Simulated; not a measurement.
## Co(0001): dipole of the cell against applied field, fitted and tested on a withheld row

System: Co(0001), 6 Co in the cell. Cell as run: a = 2.510, b = 2.510, c = 28.178 Å, angles 90.0, 90.0, 60.0°, 6 atoms. From the study “How Co(0001) screens a field”.

Method: plane-wave DFT, PBE, built-in PAW; screening of a field by a metal slab. The program's warnings: xc potential rough in thin density. The atoms are held at bulk positions with the tabulated experimental lattice constant.

Computed values, one withheld:

```tsv
applied field (V/Å)	dipole of the cell (e·Å)
-0.2	-0.0820
-0.1	-0.0410
-0.05	?
0	0.0000
0.05	0.0205
0.1	0.0410
0.2	0.0820
0.4	0.1641
```

Q: Choose a law, fit it, and give the withheld dipole of the cell (applied field = -0.05 V/Å).

**Law.** In a weak field the induced dipole is proportional to the field, so the points should lie on a straight line whose intercept is the permanent dipole. In symbols, p = c0 + c1 F, with dipole of the cell in e·Å.

**Fit.** Least squares on 7 rows: the means are 0.0642857 for F and 0.0263714 for the value; the sums about the means are Sxx = 0.233571 and Sxy = 0.0957979. So c1 = Sxy/Sxx = 0.410144 and c0 = 0.0263714 − c1 × 0.0642857 = 5.0459e-6.

```tsv
applied field (V/Å)	computed	fit	computed − fit
-0.2	-0.0820	-0.08202	0.00002
-0.1	-0.0410	-0.04101	0.00001
0	0.0000	0.00001	-0.00001
0.05	0.0205	0.02051	-0.00001
0.1	0.0410	0.04102	-0.00002
0.2	0.0820	0.08203	-0.00003
0.4	0.1641	0.16406	0.00004
```

The slope, 0.41 e Å²/V, is the response of the cell; times 14.40 eV Å it is a polarisability volume α of 5.91 Å³. Over the cell's area of 5.456 Å², 4πα/A = 13.6 Å, which in a slab model is d (1 − 1/ε).

**Prediction.** At applied field = -0.05 V/Å the law predicts -0.02050 e·Å. The computed value is -0.0205 e·Å, within one unit of its last digit of the prediction. The row lies between fitted rows, so this is an interpolation. The miss is of the size of the rounding of the printed values.

Wall times in the study that this comes from, which may hold more runs than are used here (SCF, PBE, spin-polarised, Co, 6 atoms, k-mesh 24×24×1, cutoff 420 eV): 8 runs, 55 to 61 s each, on 4 threads of Intel Xeon Platinum 8559C (Emerald Rapids), shared host.

[Logs are printed without paths, hosts, clocks, repeated set-up lines and the standing remarks that a program may print on its own settings, such as how far it seeks lower states.]

[Hosts, paths, dates, database ids (printed as entryN), source tags and the programs' standing remarks are cut or masked in the printed files.]

[Maps of the electrostatic potential energy from the program leave out the sawtooth potential of an applied field or a dipole correction, so their vacuum need not be flat; planar profiles and work functions include it.]
